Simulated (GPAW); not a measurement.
Consider zinc-blende (ZnS)1-x(ZnSe)x, x = 0.5.

```xyz
16
Lattice="0.0000 5.5390 5.5390 5.5390 0.0000 5.5390 5.5390 5.5390 0.0000" Properties=species:S:1:pos:R:3 pbc="T T T"
Zn    0.0423    0.0362    0.0394
S     1.3889    1.3801    1.3898
Zn    8.2278    2.7693    5.5400
Se    4.1597    4.1481    1.3896
Zn    8.2842   11.0379    8.2723
Se    4.1551    1.3818    4.1553
Zn    5.6187    8.3121    8.3228
S     6.9282    4.1605    4.1593
Zn    5.5379    2.7604    8.2389
Se    1.3904    4.1484    4.1543
Zn    8.2729    5.5795    8.2685
Se    4.1550    6.9238    4.1648
Zn    8.3049    8.3014    5.6210
S     4.1559    4.1450    6.9268
Zn    5.5697    5.4950    5.5795
S     6.9170    6.9218    6.9280
```

Absorber: atom 3, with 2 S at 2.35 Å and 2 Se at 2.44 Å (distorted tetrahedral). Method: GPAW, LDA, excited-electron core hole (neutral cell), 16-atom cell with 7.8 Å between holes, 4×4×4 k points, dipole transitions, Gaussian full width 1.67 eV up to 4 eV, rising linearly to 3.5 eV at 25 eV.

**Question.** Predict the near-edge structure at the Zn K edge.

Main maxima up to 27 eV above the zero (height): 5.0 eV (2.03), 8.8 eV (1.03) and 12.6 eV (1.12). A K edge sees empty p states on the absorber. The total-energy difference is 9673.21 eV. One term is added: -30.82 eV, since the hole is spin-paired here and a spin-polarised one costs that much less in the free atom (computed apart). The photon energy is then 9642.39 eV. The tabulated edge of the element is 9659 eV. The functional leaves an error in such absolute values: in the free atom LDA prices this hole 19.1 eV below PBE (computed apart), and PBE is itself good to a few eV.

The Zn K spectrum (energy from the bottom of the conduction band, which holds the excited electron; intensity scaled to a mean of 1 over the first 20 eV):

```tsv
E (eV)	intensity
-2.00	0.00
-1.25	0.00
-0.50	0.01
0.25	0.04
1.00	0.18
1.75	0.50
2.50	0.89
3.25	1.16
4.00	1.53
4.75	1.98
5.50	1.88
6.25	1.32
7.00	0.93
7.75	0.91
8.50	1.02
9.25	1.00
10.00	0.91
10.75	0.91
11.50	1.02
12.25	1.10
13.00	1.11
13.75	1.06
14.50	1.02
15.25	0.97
16.00	0.92
16.75	0.88
17.50	0.88
18.25	0.88
19.00	0.85
19.75	0.80
20.50	0.76
21.25	0.77
22.00	0.80
22.75	0.84
23.50	0.85
24.25	0.84
25.00	0.85
25.75	0.88
26.50	0.92
27.25	0.95
28.00	0.95
```

The script folds with a Gaussian, whereas the core hole's own line is a Lorentzian, so the onset is too steep and the first peak too high.

What the underlying runs cost (GPAW, LDA, Zn2SeS, 16 atoms, k-mesh 3×3×3, cutoff 400 eV), all on 4 MPI ranks of Arm Neoverse V2, shared host:

| run | spectrum's k-mesh | empty bands | core hole | wall time |
| --- | --- | --- | --- | --- |
| SCF | – | – | – | 67 s |
| core-level spectrum | 4×4×4 | 174 | XCH | 6.4 min |

[Banner, clock and machine lines of the logs are left out without a mark of their own.]

[Logs are printed without paths, hosts, clocks, repeated set-up lines and the standing remarks that a program may print on its own settings, such as how far it seeks lower states.]

[Hosts, paths, dates, database ids (printed as entryN), source tags and the programs' standing remarks are cut or masked in the printed files.]

[Lists of maxima count a maximum above −3 eV only where it reaches 4 % of the highest in the window and stands out from its surroundings by 2 % of it (1.5 % where it reaches 55 %); shoulders and weaker maxima are passed over, and of the rest the first, up to two pre-edge ones and the few strongest are named.]
